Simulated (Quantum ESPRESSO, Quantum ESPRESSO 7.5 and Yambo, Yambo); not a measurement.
## SnO2 (1T monolayer): one start, several treatments of the self-energy

Wanted: the gap of SnO2 (1T monolayer) under several approximations, with cost.

Method: PBE and many-body steps on it, plane waves, in Quantum ESPRESSO 7.5 and Yambo 5.3.0.

## (1) The starting structure

The cell holds 3 atoms: 1 Sn and 2 O. Cell: a = 3.235 Å, b = 3.235 Å, c = 14.000 Å, α = 90.0°, β = 90.0°, γ = 120.0°. Vacuum lies along c.

The structure was relaxed with PBE. The runs that relaxed it are not among those shown.

## (2) Empty states on the mesh, 9×9×1 mesh, 263 bands

This step: Quantum ESPRESSO 7.5; DFT, PBE, plane waves, norm-conserving pseudopotentials.

The sums over transitions need many empty states on a uniform mesh; this step solves for them.

pw.in reads:

```
&control
  calculation = 'nscf'
  prefix = 'x'
  outdir = 'o'
  pseudo_dir = 'pseudo'
/
&system
  ibrav = 0
  nat = 3
  ntyp = 2
  ecutwfc = 84.0
  nbnd = 263
  force_symmorphic = .true.
/
&electrons
  conv_thr = 1e-9
  electron_maxstep = 80
  diago_full_acc = .true.
  diago_thr_init = 5e-6
/
ATOMIC_SPECIES
  Sn 118.71 Sn.upf
  O 15.999 O.upf
CELL_PARAMETERS angstrom
  3.2351334295 0.0000000001 0.0000000000
  -1.6175667149 2.8017077345 0.0000000000
  0.0000000000 0.0000000000 14.0000000000
ATOMIC_POSITIONS crystal
  Sn 0.0000000000 0.0000000000 0.5000000000
  O 0.3333333333 0.6666666667 0.5723436290
  O 0.6666666667 0.3333333333 0.4276563710
K_POINTS automatic
  9 9 1 0 0 0
```

Run with:

```
$ OMP_NUM_THREADS=1 mpirun -n 4 pw.x -nk 4 -in pw.in > pw.out
```

The log of the run:

```text
Program PWSCF v.7.5 starts

     This program is part of the open-source Quantum ESPRESSO suite
     for quantum simulation of materials; please cite
         "P. Giannozzi et al., J. Phys.:Condens. Matter 21 395502 (2009);
         "P. Giannozzi et al., J. Phys.:Condens. Matter 29 465901 (2017);
         "P. Giannozzi et al., J. Chem. Phys. 152 154105 (2020);
     in publications or presentations arising from this work. More details at

     Atomic positions and unit cell read from directory:
     o/x.save/

     Message from routine setup:
[...]
32.9915  33.0440  33.5852  33.8976  34.3506  34.8195  34.9646  35.3721
     [... 21 further rows ...]
    85.3240  85.6264  85.7294  86.0765  86.1622  86.3167  86.3830  87.3320
    87.4761  87.7737  88.0054  88.3966  88.5996  88.6172  88.9808

          k =-0.0000 0.3849 0.0000 ( 11114 PWs)   bands (ev):

     [... further k-points ...]

     highest occupied, lowest unoccupied level (ev):    -2.9513   -0.3953

     XML data file, pseudopotentials, collected wavefunctions

=------------------------------------------------------------------------------=
   JOB DONE.
=------------------------------------------------------------------------------=
```

It took 1.7 min on 4 MPI ranks of Arm Neoverse V1, shared host; peak memory 1.2 GiB; 6.8 min of CPU time.

Numbers from this step:

| Property | Result |
| --- | --- |
| gap | 2.556 eV |
| k of the valence top | 0.2222, 0.2222, 0 |
| k of the conduction bottom | 0, 0, 0 |
| least direct gap | 3.088 eV |
| k points computed | 12 |
| lowest point of the top converged band, above the valence top | 88.8701 eV |

On this mesh the gap is 2.556 eV.

The density comes from a self-consistent run that is not shown.

## (3) Conversion and set-up

This step: Yambo 5.3.0; conversion and set-up on PBE, plane waves, norm-conserving pseudopotentials.

The states are converted to the many-body program's format and the q mesh is built.

Run with:

```
$ (cd o/x.save; p2y > p2y.log; mv SAVE ../..); yambo > setup.log
```

The log of the run:

```text
 Yambo, version 5.3.0

 [02] CORE Variables Setup
 =========================

  [02.01] Unit cells
  ==================

  Cell kind             :  HCP
  Atoms in the cell     :  Sn  O
  number of Sn atoms    :  1
  number of O  atoms    :  2

  List of atomic masses
  Mass of Sn    :  118.7100
  Mass of O     :  15.99900

  List of atomic coordinates    : [cc]
  Sn1       :   0.00000   0.00000  13.22808  order 1
  O1       : -0.49465E-09   3.5296       15.142      order 2
  O2       :   3.05676   1.76482  11.31415  order 3

[...]
K/Q-points units:
 rlu = crystal or reduced units; cc = cartesian coordinates; iku = interal k-units

 Q [ 1]         [rlu]:  0.000000  0.000000  0.000000
 Q [ 2]         [rlu]: -0.44209E-17  0.11111       0.0000
 Q [ 3]         [rlu]: -0.88417E-17  0.22222       0.0000
[...]
Q [ 8]         [rlu]:  0.111111  0.333333  0.000000
 Q [ 9]         [rlu]:  0.111111  0.444444  0.000000
 Q [10]         [rlu]:  0.222222  0.222222  0.000000
 Q [11]         [rlu]:  0.222222  0.333333  0.000000
 Q [12]         [rlu]:  0.333333  0.333333  0.000000

  [03.01] X indexes
  =================

   [03.01.01] Sigma indexes
   ========================

 [06] Game Over & Game summary
```

## (4) G0W0, Godby-Needs plasmon pole

Now the one-shot GW correction: screening in the RPA, then the self-energy of the levels asked for.

This step: G0W0 on PBE, plane waves, norm-conserving pseudopotentials.

gw2.in reads:

```
HF_and_locXC
gw0
dyson
ppa
em1d
rim_cut
rim_w
RandQpts= 3000000
RandGvec= 100 RL
CUTGeo= "slab z"
RandGvecW= 9 RL
EXXRLvcs= 84 Ry
VXCRLvcs= 336 Ry
Chimod= "HARTREE"
% BndsRnXp
 1 | 131 |
%
NGsBlkXp= 10.5 Ry
% LongDrXp
 1 | 1 | 0 |
%
% GbndRnge
 1 | 131 |
%
DysSolver= "n"
ExtendOut
PPAPntXp= 27.21138 eV
% QPkrange
 10 | 10 | 16 | 19 |
 1 | 1 | 16 | 19 |
%
```

Run with:

```
$ OMP_NUM_THREADS=1 mpirun -n 4 yambo -F gw2.in -J gw2 -C gw2 > gw2.log
```

The log of the run:

```text
 Yambo, version 5.3.0

 [02] CORE Variables Setup
 =========================

  [... cell, symmetries and grids as in the set-up ...]

  [02.05] Energies & Occupations
  ==============================

  [X] === General ===
  [X] Electronic Temperature                        :  0.000000  0.000000 [eV K]
  [X] Bosonic    Temperature                        :  0.000000  0.000000 [eV K]
  [X] Finite Temperature mode                       : no
  [X] El. density                                   :  0.26794E+24 [cm-3]
  [X] Fermi Level                                   : -2.951280 [eV]

  [X] === Gaps and Widths ===
  [X] Conduction Band Min                           :  2.556027 [eV]
  [X] Valence Band Max                              :  0.000000 [eV]
  [X] Filled Bands                                  :  17
  [X] Empty Bands                                   :   18  263
  [X] Direct Gap                                    :  3.088153 [eV]
  [X] Direct Gap localized at k                     :  1
  [X] Indirect Gap                                  :  2.556027 [eV]
  [X] Indirect Gap between kpts                     :  10   1
  [X] Last valence band width                       :  0.532127 [eV]
  [X] 1st conduction band width                     :  3.583984 [eV]

 [03] Transferred momenta grid and indexing
 ==========================================

 IBZ Q-points                                      :  12
 BZ  Q-points                                      :   81

 K/Q-points units:
 rlu = crystal or reduced units; cc = cartesian coordinates; iku = interal k-units

 Q [ 1]         [rlu]:  0.000000  0.000000  0.000000
 Q [ 2]         [rlu]: -0.44209E-17  0.11111       0.0000
 Q [ 3]         [rlu]: -0.88417E-17  0.22222       0.0000
 Q [ 4]         [rlu]: -0.13263E-16  0.33333       0.0000
 Q [ 5]         [rlu]: -0.17683E-16  0.44444       0.0000
 Q [ 6]         [rlu]:  0.111111  0.111111  0.000000
 Q [ 7]         [rlu]:  0.111111  0.222222  0.000000
 Q [ 8]         [rlu]:  0.111111  0.333333  0.000000
 Q [ 9]         [rlu]:  0.111111  0.444444  0.000000
 Q [10]         [rlu]:  0.222222  0.222222  0.000000
 Q [11]         [rlu]:  0.222222  0.333333  0.000000
 Q [12]         [rlu]:  0.333333  0.333333  0.000000

 [04] Coloumb potential Random Integration (RIM)
 ===============================================

 Performing RIM of v_slab

  [04.01] RIM initialization
  ==========================

  * Diagonal components only detected *

  8 x (sBL volume)        :  0.028609 [a.u.]
  sBZ random points       :  3000000
  Points outside the sBZ  :  24000829
  RL volume               :  0.289668 [a.u.]
  Integrated volume       :  0.289658 [a.u.]

  [04.02] RIM integrals
  =====================

  Gamma point sphere radius             :  0.030961 [a.u.]
  Points outside the sphere             :  2398884
  [Int_sBZ(q=0) 1/q^2]*(Vol_sBZ)^(-1/3) =:  7.234419
                                 should be <:  7.795600

  Summary of Coulomb integrals for non-metallic bands |Q|[au] RIM/Bare

  Q [1] 0.100000E-4 0.928013 * Q [2] 0.131861 0.895916
  Q [6] 0.228390 0.986431 * Q [3] 0.263722 0.997775
  Q [7] 0.348871 1.008275 * Q [4] 0.395582 1.009211
  Q [10] 0.456779 1.008870 * Q [8] 0.475431 1.008537
  Q [5] 0.527443 1.007563 * Q [11] 0.574768 1.006716
  Q [9] 0.604262 1.006179 * Q [12] 0.685169 1.004977
  Non-periodic chartesian directions : none
  Optical renormalization            :  26.45617 [au]
  Polarizability dimension           : length

 [05] Coloumb potential CutOffslab
 =================================

 Cut directionsZ
 Slab Cutoff:Z
 Symmetry test passed : yes

 [WARNING] [Xp] User bands 1-131 break level degeneracy

 [06] Dipoles
 ============

  [06.01] Setup: observables and procedures
  =========================================

 [07] Dynamic Dielectric Matrix (PPA)
 ====================================

 [WR./gw2//ndb.pp]---------------------------------------------------------------
  Brillouin Zone Q/K grids (IBZ/BZ)                :   12   81   12   81
[...]
BZ energy Double Grid                            : no
  BZ energy DbGd points                            : 0
  BZ Q point size factor                           : -1.000000
  X Optical Averaged directions                    : none

 [08] Local Exchange-Correlation + Non-Local Fock
 ================================================

 [VXC] Plane waves :   89057
 [EXS] Plane waves :  11159

 QP @ state[ 1 ] K range:  1  1
 QP @ state[ 1 ] b range:  16  19
 QP @ state[ 2 ] K range:  10  10
 QP @ state[ 2 ] b range:  16  19

 [xc] Functional : Perdew, Burke & Ernzerhof(X)+Perdew, Burke & Ernzerhof(C)
 [xc] LIBXC used to calculate xc functional
  PP Number of Atomic Species                      :  2
  NLCC RL compoments                               :   89057
  PP Number of Atomic Species                      :  2
  NLCC RL compoments                               :   89057

 [xc] E_xc :  -24.91480 [Ha]
      E_xc :  -49.82960 [Ry]

  Local XC kind (lXC) : Perdew, Burke & Ernzerhof(X)+Perdew, Burke & Ernzerhof(C)
  Non-Local XC kind (nlXC) : Hartree-Fock

  Corrections @ K [1] :  [eV]
 <16|nlXC|16> = -25.14570 -0.39922E-17 <16|lXC|16> = -20.24149 -0.37763E-15
 <17|nlXC|17> = -23.47795 -0.50398E-17 <17|lXC|17> = -17.88619  0.12224E-30
 <18|nlXC|18> = -12.25448  0.20812E-17 <18|lXC|18> = -15.50581  0.15812E-27
 <19|nlXC|19> = -8.291348  0.71669E-18 <19|lXC|19> = -12.54717 -0.75527E-15

  Corrections @ K [10] :  [eV]
 <16|nlXC|16> = -24.70367 -0.14730E-16 <16|lXC|16> = -19.28884 -0.18882E-15
 <17|nlXC|17> = -25.28462 -0.67892E-18 <17|lXC|17> = -19.69011 -0.18882E-15
 <18|nlXC|18> = -13.54487 -0.15468E-17 <18|lXC|18> = -18.81215  0.33043E-15
 <19|nlXC|19> = -6.816742 -0.80701E-19 <19|lXC|19> = -11.91809  0.47204E-16

 [09] Dyson equation: Newton solver
 ==================================

  [09.01] RIM-W interpolation
  ===========================

  [WARNING] RIM-W works only for 2D semiconductors with slab cutoff
  Found compatible q grid: 2D
  q_min[ 1 ]:  0.11111      0.29066E-12   0.0000     [rlu]
   0.111111  0.055556  0.000000 [iku]
  q_min[ 2 ]:  0.44209E-17  0.11111       0.0000     [rlu]
  -0.39658E-11  0.11111       0.0000     [iku]
  G-vectors :   9
  G-vectors loaded:   61
  Number of interpolated frequencies:  2

  Evaluating coefficients q = 0
  Evaluating coefficients q = 0

  [09.02] RIM-W integrals
  =======================

  8 x (sBL volume)        :  0.028609 [a.u.]
  sBZ random points       :  3000000
  Points outside the sBZ  :  24000829
  RL volume               :  0.289668 [a.u.]
  Integrated volume       :  0.289658 [a.u.]

  [09.03] RIM integrals
  =====================

  Comparison between head Wc = W - v averages: < Wc > [au] RIM-W/RIM

   < -Wc [Q = 1] > 0.127187E-1 0.833765E-5 * < -Wc [Q = 2] > 0.003623 0.003531
   < -Wc [Q = 3] > 0.837214E-3 0.826933E-3 * < -Wc [Q = 4] > 0.309184E-3 0.306471E-3
   < -Wc [Q = 5] > 0.145361E-3 0.144489E-3 * < -Wc [Q = 6] > 0.001167 0.001152
   < -Wc [Q = 7] > 0.426139E-3 0.422252E-3 * < -Wc [Q = 8] > 0.192541E-3 0.191367E-3
   < -Wc [Q = 9] > 0.100885E-3 0.100464E-3 * < -Wc [Q = 10] > 0.214913E-3 0.213663E-3
   < -Wc [Q = 11] > 0.116707E-3 0.116264E-3 * < -Wc [Q = 12] > 0.719648E-4 0.717871E-4

  Comparison between head Wc = W - v averages: < Wc > [au] RIM-W/RIM

   < -Wc [G = 1,G`=0] > 0.127187E-1 0.833765E-5 * < -Wc [G = 2,G`=0] >-0.921657E-3  0.00000
   < -Wc [G = 3,G`=0] >-0.921684E-3  0.00000 * < -Wc [G = 4,G`=0] > 0.320063E-4  0.00000
   < -Wc [G = 5,G`=0] > 0.320093E-4  0.00000 * < -Wc [G = 6,G`=0] > 0.181689E-4  0.00000
   < -Wc [G = 7,G`=0] > 0.181635E-4  0.00000 * < -Wc [G = 8,G`=0] >-0.819510E-5  0.00000
   < -Wc [G = 9,G`=0] >-0.819470E-5  0.00000

 [10] G0W0 (W PPA)
 =================

 [  GW  ] Bands range     :    1  131
 [GW/PPA] G damping       :  0.100000 [eV]

 QP @ state[ 1 ] K range:  1  1
 QP @ state[ 1 ] b range:  16  19
 QP @ state[ 2 ] K range:  10  10
 QP @ state[ 2 ] b range:  16  19

  Sc/G bands                                       :    1  131
  Sc/G damping                                     :  0.100000 ev
  Sc bands terminator                              : no
  Sx RL components                                 :  11159

  QP @ state[ 1 ] K range                          :  1  1
  QP @ state[ 1 ] b range                          :  16  19
  QP @ state[ 2 ] K range                          :  10  10
  QP @ state[ 2 ] b range                          :  16  19
  GF energies kind                                 : Perdew, Burke & Ernzerhof(X)+Perdew, Burke & Ernzerhof(C)
  GF WF`s kind                                     : Perdew, Burke & Ernzerhof(X)+Perdew, Burke & Ernzerhof(C)
  Xs energies kind                                 : Perdew, Burke & Ernzerhof(X)+Perdew, Burke & Ernzerhof(C)
  Xs WF`s kind                                     : Perdew, Burke & Ernzerhof(X)+Perdew, Burke & Ernzerhof(C)

 [14] Game Over & Game summary
```

Numbers from this step:

```yaml
g0w0_gap_on_the_points_computed: 4.873 eV
starting_gap_on_the_mesh: 2.556 eV
k_of_the_valence_top: 0.2222, 0.2222, 0
k_of_the_conduction_bottom: 0, 0, 0
least_direct_g0w0_gap_on_the_computed_points: 5.487 eV
z_at_the_valence_top: 0.7747
z_at_the_conduction_bottom: 0.8300
```

The gap on the mesh goes from 2.56 eV to 4.87 eV, a correction of +2.32 eV.

[end of part 1 of 2]

[Paths, hosts, dates, memory and timing lines, banners, echoed tables and standing remarks are left out of the program output.]

[Logs are printed without paths, hosts, clocks, repeated set-up lines and the standing remarks that a program may print on its own settings, such as how far it seeks lower states.]

[Runs of the session that timed out or met a known fault of the program may be left out.]

[Hosts, paths, dates, database ids (printed as entryN), source tags and the programs' standing remarks are cut or masked in the printed files.]
